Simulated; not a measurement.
# Ab initio melt-quench of GaGeTe5 (119 atoms), part 2 of 5

Aim: cool GaGeTe5 (119 atoms) from the melt with forces from DFT, and see what structure freezes in.

Kohn-Sham DFT, PBE+D3(BJ), PAW (set soft_2, large core), plane waves.

The cell: 17 Ga, 17 Ge and 85 Te. The Brillouin zone is sampled at Γ only, in a cell whose shortest periodic width is 16 Å. No spin–orbit coupling is included.

So far. Step 3 (Melting at 1400 K): Over the second half of 1050 fs the temperature averages 1389 K with swings of 68 K r.m.s. From first frame to last Ge has the largest mean square displacement, 3.4 Å² at the end; the farthest move is 3.75 Å. By the end of the lags followed (0.53 ps), the least mobile element has a mean square displacement of 1.3 Å², too little over such short lags to show that the memory of the start is lost. The vibrational density of states (Ga) has its highest peak at 98.9 cm⁻¹.

## Step 4: Liquid at 1050 K

The hot cell is sampled with a Nosé–Hoover thermostat, which disturbs diffusion little, and with stress on.

Contents of input.yaml:

```yaml
crystal:
  lattice:
    - [15.8331, 0.0, 0.0]
    - [0.0, 15.8331, 0.0]
    - [0.0, 0.0, 15.8331]
  atoms:
    - { symbol: Ga, position: [0.67867, 0.34693, 0.98213] }
    - { symbol: Ga, position: [0.79772, 0.33774, 0.09583] }
    - { symbol: Ga, position: [0.03756, 0.56708, 0.50289] }
    - { symbol: Ga, position: [0.43497, 0.27291, 0.95251] }
    - { symbol: Ga, position: [0.22171, 0.03579, 0.36099] }
    - { symbol: Ga, position: [0.23709, 0.80377, 0.2624] }
    - { symbol: Ga, position: [0.48232, 0.50089, 0.3483] }
    - { symbol: Ga, position: [0.08212, 0.17798, 0.30625] }
    - { symbol: Ga, position: [0.95066, 0.45242, 0.21203] }
    - { symbol: Ga, position: [0.82732, 0.57746, 0.77092] }
    - { symbol: Ga, position: [0.86284, 0.41384, 0.39202] }
    - { symbol: Ga, position: [0.96995, 0.84092, 0.58249] }
    - { symbol: Ga, position: [0.07184, 0.66661, 0.7101] }
    - { symbol: Ga, position: [0.56092, 0.8994, 0.6316] }
    - { symbol: Ga, position: [0.74391, 0.17456, 0.11013] }
    - { symbol: Ga, position: [0.61445, 0.28694, 0.15505] }
    - { symbol: Ga, position: [0.32233, 0.4885, 0.2816] }
    - { symbol: Ge, position: [0.36535, 0.53321, 0.56619] }
    - { symbol: Ge, position: [0.66188, 0.31567, 0.60066] }
    - { symbol: Ge, position: [0.35866, 0.23632, 0.60752] }
    - { symbol: Ge, position: [0.52168, 0.65364, 0.65652] }
    - { symbol: Ge, position: [0.40951, 0.91039, 0.01364] }
    - { symbol: Ge, position: [0.6916, 0.89941, 0.26901] }
    - { symbol: Ge, position: [0.79722, 0.96872, 0.50115] }
    - { symbol: Ge, position: [0.37317, 0.7964, 0.43703] }
    - { symbol: Ge, position: [0.57809, 0.52274, 0.47376] }
    - { symbol: Ge, position: [0.09675, 0.12501, 0.95145] }
    - { symbol: Ge, position: [0.74007, 0.11922, 0.82817] }
    - { symbol: Ge, position: [0.56499, 0.12819, 0.585] }
    - { symbol: Ge, position: [0.73475, 0.64149, 0.15684] }
    - { symbol: Ge, position: [0.42187, 0.6708, 0.48953] }
    - { symbol: Ge, position: [0.15122, 0.8979, 0.40582] }
    - { symbol: Ge, position: [0.17229, 0.43402, 0.87446] }
    - { symbol: Ge, position: [0.18854, 0.1424, 0.12203] }
    - { symbol: Te, position: [0.66736, 0.75673, 0.67826] }
    - { symbol: Te, position: [0.87666, 0.28253, 0.61359] }
    - { symbol: Te, position: [0.42582, 0.10286, 0.46847] }
    - { symbol: Te, position: [0.59416, 0.82188, 0.88098] }
    - { symbol: Te, position: [0.10629, 0.88488, 0.68748] }
    - { symbol: Te, position: [0.77828, 0.04924, 0.991] }
    - { symbol: Te, position: [0.9365, 0.42344, 0.73722] }
    - { symbol: Te, position: [0.6168, 0.64103, 0.82991] }
    - { symbol: Te, position: [0.09288, 0.75634, 0.50088] }
    - { symbol: Te, position: [0.24242, 0.20932, 0.27912] }
    - { symbol: Te, position: [0.1552, 0.43003, 0.18193] }
    - { symbol: Te, position: [0.46471, 0.39325, 0.59765] }
    - { symbol: Te, position: [0.98666, 0.79847, 0.93512] }
    - { symbol: Te, position: [0.89175, 0.65282, 0.29221] }
    - { symbol: Te, position: [0.39853, 0.40235, 0.04593] }
    - { symbol: Te, position: [0.6844, 0.03587, 0.66522] }
    - { symbol: Te, position: [0.72457, 0.86081, 0.10002] }
    - { symbol: Te, position: [0.17934, 0.94442, 0.96244] }
    - { symbol: Te, position: [0.3193, 0.58356, 0.15136] }
    - { symbol: Te, position: [0.45424, 0.26249, 0.78057] }
    - { symbol: Te, position: [0.06979, 0.5403, 0.29655] }
    - { symbol: Te, position: [0.00886, 0.15628, 0.69394] }
    - { symbol: Te, position: [0.95878, 0.9553, 0.80704] }
    - { symbol: Te, position: [0.34869, 0.04001, 0.1233] }
    - { symbol: Te, position: [0.08538, 0.71271, 0.16705] }
    - { symbol: Te, position: [0.92057, 0.12744, 0.16782] }
    - { symbol: Te, position: [0.39288, 0.60039, 0.74377] }
    - { symbol: Te, position: [0.56377, 0.78118, 0.25455] }
    - { symbol: Te, position: [0.92555, 0.81139, 0.12254] }
    - { symbol: Te, position: [0.03564, 0.25238, 0.09143] }
    - { symbol: Te, position: [0.12826, 0.11046, 0.48503] }
    - { symbol: Te, position: [0.64892, 0.68554, 0.01979] }
    - { symbol: Te, position: [0.20993, 0.33969, 0.02645] }
    - { symbol: Te, position: [0.34928, 0.75855, 0.13483] }
    - { symbol: Te, position: [0.93797, 0.35351, 0.94217] }
    - { symbol: Te, position: [0.95, 0.00653, 0.59659] }
    - { symbol: Te, position: [0.59182, 0.11693, 0.18607] }
    - { symbol: Te, position: [0.44308, 0.33686, 0.25941] }
    - { symbol: Te, position: [0.77655, 0.80327, 0.53139] }
    - { symbol: Te, position: [0.07596, 0.49166, 0.65659] }
    - { symbol: Te, position: [0.21752, 0.44859, 0.50637] }
    - { symbol: Te, position: [0.73855, 0.49863, 0.59302] }
    - { symbol: Te, position: [0.43685, 0.76392, 0.91856] }
    - { symbol: Te, position: [0.67609, 0.03083, 0.36982] }
    [... 35 atom lines left out ...]
    - { symbol: Te, position: [0.4546, 0.50487, 0.91076] }
    - { symbol: Te, position: [0.60204, 0.50981, 0.07189] }
    - { symbol: Te, position: [0.01591, 0.98127, 0.32017] }
    - { symbol: Te, position: [0.19396, 0.78888, 0.81983] }
    - { symbol: Te, position: [0.23908, 0.26291, 0.44542] }
    - { symbol: Te, position: [0.55597, 0.23338, 0.37504] }
kpoints:
  mp_grid: { grid: [1, 1, 1] }
hamiltonian:
  xc: pbe
  pseudopotentials: { kind: paw, core: large }
  dispersion: d3bj
scf:
  occupations: { method: fermi_dirac, width: 0.09 }
output:
  forces: true
  stress: true
md:
  timestep: 3
  n_steps: 390
  ensemble: nvt_nose_hoover
  temperature: 1050
  initial_velocities: maxwell_boltzmann
  seed: 4068
```

On the command line:

```bash
dft run input.yaml --threads 32 --pin off --max-ram 143360MiB --backend cuda --events-out ev --progress --plain --runs-dir out
```

Numbers of over 12 decimals in the logs are rounded to 6 here.

The program printed:

```text
[...]
Warning: output.stress: scf.convergence.dr2_threshold = 1e-7 eV (the SCF's general default) is looser than the 1.08e-8 eV advised for a printed stress (1e-10 eV for each atom of the cell: 119, of which 108 are counted). What an SCF threshold leaves in a stress goes as its square root, and in the free energy as the threshold itself, and one threshold admits the most on a small cell: [...]
[...]
Crystal: 119 atoms, lattice volume = 3969.153 Å³
Basis set: ecut = 420 eV, 77605 PW (Γ), exchange–correlation on 216×216×216 points (8 copies of the dense FFT grid, shifted against one another)
Bands: 604, of which v1, the nominal top of the filled ones, is band 485 counted from 1 (484 counted from 0)
Symmetry: 1 space group operations
k-points: 1
[...]
SCF iter   1: F=—  HF=-557685.257806 eV  |F-HF|=—  |Δ(HF+E_count)|=         —  Δρ=2.15e-2  dr2=2.36e2  ethr=3.10e-3  ⟨swp⟩=6.0  Hψ=2530  notcnv=0  defer=7
[...]
SCF iter   2: F=—  HF=-557669.894451 eV  |F-HF|=—  |Δ(HF+E_count)|=    1.54e1  Δρ=1.03e-2  dr2=1.55e1  ethr=3.10e-3  ⟨swp⟩=4.0  Hψ=1294  notcnv=0  defer=17
[...]
SCF iter  11: F=-557667.673042 eV  HF=-557667.673042 eV  |F-HF|=3.35e-8  |Δ(HF+E_count)|=   3.26e-8  Δρ=1.00e-6  dr2=5.63e-8  ethr=1.03e-11  ⟨swp⟩=4.0  Hψ=1904  notcnv=0
[...]
SCF 1 converged in 11 iterations: F = -557667.673042 eV  dr2 = 5.63e-8
[...]
md step    32: t =    96.00 fs  T =  1113.7 K  F+E_penalty+E_count = -557669.83653350 eV  E_kin = 16.986258 eV  conserved = -557651.66026388 eV  P_inst = 0.0198 GPa  (3 SCF iters)
[... from here on, the SCF cycles and remarks between the steps are left out ...]
md step    76: t =   228.00 fs  T =  1132.6 K  F+E_penalty+E_count = -557673.53782747 eV  E_kin = 17.274526 eV  conserved = -557651.66249132 eV  P_inst = -0.2814 GPa  (3 SCF iters)
md step   120: t =   360.00 fs  T =  1048.4 K  F+E_penalty+E_count = -557673.57887236 eV  E_kin = 15.990894 eV  conserved = -557651.66357215 eV  P_inst = -0.1745 GPa  (8 SCF iters)
md step   164: t =   492.00 fs  T =   973.1 K  F+E_penalty+E_count = -557673.61046654 eV  E_kin = 14.842693 eV  conserved = -557651.66253456 eV  P_inst = -0.2797 GPa  (3 SCF iters)
md step   208: t =   624.00 fs  T =   891.4 K  F+E_penalty+E_count = -557673.43875936 eV  E_kin = 13.596475 eV  conserved = -557651.66446165 eV  P_inst = -0.2704 GPa  (3 SCF iters)
md step   252: t =   756.00 fs  T =  1071.4 K  F+E_penalty+E_count = -557672.72947513 eV  E_kin = 16.342044 eV  conserved = -557651.66146250 eV  P_inst = -0.0241 GPa  (3 SCF iters)
md step   296: t =   888.00 fs  T =  1137.5 K  F+E_penalty+E_count = -557674.17436611 eV  E_kin = 17.349392 eV  conserved = -557651.66446896 eV  P_inst = 0.1404 GPa  (3 SCF iters)
md step   340: t =  1020.00 fs  T =   962.7 K  F+E_penalty+E_count = -557674.33398182 eV  E_kin = 14.683800 eV  conserved = -557651.66491372 eV  P_inst = -0.0057 GPa  (8 SCF iters)
md step   384: t =  1152.00 fs  T =   966.4 K  F+E_penalty+E_count = -557672.88662648 eV  E_kin = 14.740461 eV  conserved = -557651.66282493 eV  P_inst = 0.2422 GPa  (3 SCF iters)
md step   389: t =  1167.00 fs  T =  1011.8 K  F+E_penalty+E_count = -557673.25464730 eV  E_kin = 15.433164 eV  conserved = -557651.66258339 eV  P_inst = 0.1501 GPa  (3 SCF iters)
md step   390: t =  1170.00 fs  T =  1022.8 K  F+E_penalty+E_count = -557673.35734700 eV  E_kin = 15.600441 eV  conserved = -557651.66277787 eV  P_inst = 0.1262 GPa  (7 SCF iters)
SCF converged after 7 iterations
Free energy (F): -557673.357347 eV
[...]
Internal energy: -557671.658999 eV  (E = F + TS)
E sigma→0 (E₀):  -557672.508173 eV
Entropy (-TS):   -1.698348 eV (-14.272 meV/atom)
Fermi energy:    5.439373 eV
[...]
--- Forces (eV/Å), atoms counted from 1 ---
[... 119 lines of forces left out ...]
  max |Σ_I F_I| component: 2.14e-5 eV/Å
--- Stress (GPa, compression-positive) ---
       -0.636117      -0.069863      -0.039761
       -0.069863      -0.451109       0.260187
       -0.039761       0.260187       0.195764
  P = ⅓ Tr σ = -0.2972 GPa (-2.972 kbar)
--- MD trajectory: 390 steps, t = 0.0 → 1170.0 fs ---
[...]
conserved energy: peak-to-peak 8.218e-3 eV (6.906e-5 eV/atom) over 1170.0 fs
```

It took 4.6 min on 1 × NVIDIA GB200 with 32 threads of Arm Neoverse V2, shared host; peak memory 2.1 GiB; 21 min of CPU time.

That memory is the host's.

The program notes that the SCF threshold is loose for the stress.

The trajectory, sampled:

```csv
time (fs),T (K),potential (meV/atom),conserved (meV/atom)
0.0,1050,0.0,0.00
84.0,1130,-17.2,-0.02
156.0,1063,-29.8,-0.03
234.0,1135,-50.4,-0.05
312.0,965,-38.1,-0.04
384.0,1116,-58.2,-0.06
468.0,964,-46.2,-0.03
552.0,1009,-59.8,-0.05
624.0,891,-48.5,-0.06
702.0,1115,-59.0,-0.06
780.0,1135,-48.0,-0.04
852.0,1142,-49.7,-0.04
936.0,1109,-61.4,-0.06
1020.0,963,-56.0,-0.06
1092.0,971,-53.2,-0.06
1170.0,1023,-47.8,-0.04
```

Mean square displacement from the first frame to the last: Ga 6.0 Å², Ge 4.2 Å², Te 4.0 Å².

Mean square displacement against time lag:

```csv
time lag (fs),Ga (Å²),Ge (Å²),Te (Å²)
3,3.0e-4,3.3e-4,1.9e-4
27,0.0238,0.0262,0.0148
51,0.0787,0.0879,0.0512
75,0.152,0.173,0.106
99,0.233,0.269,0.173
123,0.313,0.365,0.250
147,0.394,0.456,0.332
171,0.478,0.542,0.418
195,0.571,0.625,0.506
219,0.674,0.708,0.596
243,0.788,0.797,0.688
267,0.908,0.892,0.781
294,1.05,1.01,0.888
318,1.17,1.11,0.985
342,1.29,1.21,1.08
366,1.41,1.31,1.18
390,1.53,1.41,1.29
414,1.66,1.49,1.39
438,1.79,1.58,1.49
462,1.93,1.66,1.59
486,2.07,1.75,1.68
510,2.22,1.84,1.78
534,2.38,1.93,1.87
558,2.53,2.02,1.96
585,2.71,2.12,2.07
```

From 313 steps of 3.0 fs, resolution about 36 cm-1. The vibrational density of states by wavenumber; read off at these points; values in 1e-3 per cm⁻¹:

```csv
wavenumber (cm⁻¹),Ga,Ge,Te
0,1.21,0.822,8.37
36,0.705,0.881,6.67
89,0.379,0.949,3.37
124,0.502,0.906,2.33
142,0.57,0.718,1.63
160,0.559,0.492,1.01
195,0.273,0.148,0.32
249,0.0638,0.034,0.102
284,0.0216,0.0189,0.0384
320,0.0105,0.00905,0.0176
355,0.00605,0.00455,0.00939
408,0.00179,0.00124,0.00296
444,7.9e-4,9.4e-4,0.0015
480,3.9e-4,4.3e-4,7.8e-4
533,1.3e-4,1.2e-4,2.7e-4
568,6.0e-5,8.5e-5,1.3e-4
604,3.1e-5,5.3e-5,7.8e-5
639,2.0e-5,2.8e-5,3.9e-5
693,8.1e-6,9.9e-6,1.4e-5
728,5.1e-6,3.7e-6,0
764,2.3e-6,2.3e-6,0
799,1.6e-6,1.7e-6,0
853,0,1.1e-6,0
888,0,0,0
924,0,0,0
959,0,0,0
1012,0,0,0
1048,0,0,0
1084,0,0,0
1137,0,0,0
1172,0,0,0
1208,0,0,0
1243,0,0,0
1297,0,0,0
1332,0,0,0
1368,0,0,0
1403,0,0,0
1456,0,0,0
1492,0,0,0
```

Over the second half of 1170 fs the temperature averages 1029 K with swings of 90 K r.m.s. The conserved energy stays within 0.069 meV/atom, peak to peak. From first frame to last Ga has the largest mean square displacement, 6.0 Å² at the end; the farthest move is 4.22 Å. By the end of the lags followed (0.58 ps), the least mobile element has a mean square displacement of 2.1 Å², too little over such short lags to show that the memory of the start is lost. The slope of the later half of the mean square displacement gives diffusion coefficients of about 9.5e-5 cm²/s (Ga); over so short a run these are rough. The vibrational density of states (Ga) has a distinct peak at 142 cm⁻¹. The curve stands higher still at 0 cm⁻¹, with no distinct peak there. The run spans 1.17 ps, too short for its means to be equilibrium values.

## Step 5: Structure statistics late in the run

The g(r) is a mean over the second half.

Density 5.55 g/cm³, 33.35 Å³ an atom.

Mean of 14 frames. g(r), total and by pair (bins of 0.2 Å):

```csv
r (Å),total,Te-Te,Te-Ga,Te-Ge,Ga-Ga,Ga-Ge,Ge-Ge
2.40,0.10,0.00,0.22,0.12,1.31,0.07,0.13
2.60,0.98,0.18,2.52,1.36,2.09,0.46,2.04
2.80,1.73,0.94,3.09,2.66,0.82,0.53,1.90
3.00,1.52,1.19,1.81,2.45,0.44,0.69,0.77
3.20,1.20,1.22,0.87,1.66,0.23,0.73,0.92
3.40,1.06,1.14,0.91,1.11,0.34,0.74,1.55
3.60,1.02,1.19,0.78,0.86,0.67,0.85,1.32
3.80,1.11,1.29,0.83,1.04,0.97,0.81,0.87
4.00,1.11,1.36,0.78,0.84,1.36,0.61,1.61
4.20,1.12,1.27,1.04,0.88,1.38,1.02,0.67
4.40,1.08,1.19,0.99,0.87,1.33,1.09,0.89
4.60,1.03,1.11,0.91,0.89,1.29,1.23,1.11
4.80,1.02,1.04,0.88,1.02,1.71,1.22,0.72
5.00,0.91,0.91,0.84,0.91,1.53,0.97,1.07
5.20,0.79,0.77,0.85,0.68,1.35,0.94,0.81
5.40,0.79,0.74,0.83,0.71,1.58,0.87,1.44
5.60,0.90,0.82,0.97,0.98,1.25,0.95,1.03
5.80,0.94,0.90,0.98,1.00,0.96,1.12,0.79
6.00,1.08,1.06,1.14,1.10,0.94,1.19,0.91
6.20,1.10,1.16,1.05,1.06,0.75,1.23,0.90
6.40,1.06,1.04,1.10,1.09,0.57,1.37,0.65
6.60,1.07,1.08,1.04,1.16,0.51,1.10,0.84
6.80,1.00,0.99,1.03,1.02,0.59,1.03,0.95
7.00,1.00,0.98,0.95,1.09,0.72,1.25,0.69
7.20,1.02,0.97,1.03,1.10,0.73,1.07,1.18
7.40,1.01,1.01,1.02,1.03,0.71,0.99,0.88
7.60,1.02,1.03,1.09,0.98,0.72,1.05,0.88
7.80,0.99,1.02,1.06,0.94,0.62,0.86,0.90
```

(Continued in part 3 of 5.)

[Logs are printed without paths, hosts, clocks, repeated set-up lines and the standing remarks that a program may print on its own settings, such as how far it seeks lower states.]

[Hosts, paths, dates, database ids (printed as entryN), source tags and the programs' standing remarks are cut or masked in the printed files.]
